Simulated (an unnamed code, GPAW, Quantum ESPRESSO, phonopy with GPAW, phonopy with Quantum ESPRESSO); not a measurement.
The system is NaV, space group Pm-3m.

```yaml
crystal:
  lattice:
    - [3.36969, 0.00000, 0.00000]
    - [0.00000, 3.36969, 0.00000]
    - [0.00000, 0.00000, 3.36969]
  atoms:
    - { symbol: Na, position: [0.00000, 0.00000, 0.00000] }
    - { symbol: V, position: [0.50000, 0.50000, 0.50000] }
```

Level of theory: DFT PBE, scalar-relativistic, plane waves, PAW, in the unnamed code. Run with cutoff 420 eV, 12×12×12 k-mesh, Fermi-Dirac occupations, smearing width 0.1 eV. This run has no spin polarisation, although V can carry a moment.

No LO-TO term; unit eigenvectors of the mass-weighted matrix.

The structure was built from a prototype and need not be the compound's stable phase.

Predict the vibrational modes at Γ.

2 atoms give 6 modes, of which three are translations at zero and 3 are optical. In the optical mode the centre of mass rests, so Na takes the share M(V)/(M(Na) + M(V)) = 69 % of the kinetic energy. The highest mode in this list at Γ, 255.2 cm⁻¹, has its largest share on Na (69 % of the kinetic energy).

The modes at Γ (shares of kinetic energy by element, %):

| mode | frequency (cm⁻¹) | symmetry | Na % | V % |
| --- | --- | --- | --- | --- |
| 1 | 0.0 | T1u | 31 | 69 |
| 2 | 0.0 | T1u | 31 | 69 |
| 3 | 0.0 | T1u | 31 | 69 |
| 4 | 255.2 | T1u | 69 | 31 |
| 5 | 255.2 | T1u | 69 | 31 |
| 6 | 255.2 | T1u | 69 | 31 |

Displacements in mode 6 (255.2 cm⁻¹), the largest set to 1:
```
Na1  0.00  1.00  0.00
V2   0.00 -0.45  0.00
```

Cost of the run (unnamed code, DFPT phonons, PBE, NaV, 2 atoms, k-mesh 12×12×12, cutoff 420 eV): 13 s of wall time on 2 threads of Arm Neoverse V2, shared host.

[Host names and launcher messages were left out of these logs when they were recorded.]

[Logs are printed without paths, hosts, clocks, repeated set-up lines and the standing remarks that a program may print on its own settings, such as how far it seeks lower states.]

[Hosts, paths, dates, database ids (printed as entryN), source tags and the programs' standing remarks are cut or masked in the printed files.]

[This study's Quantum ESPRESSO runs used version 7.5.]
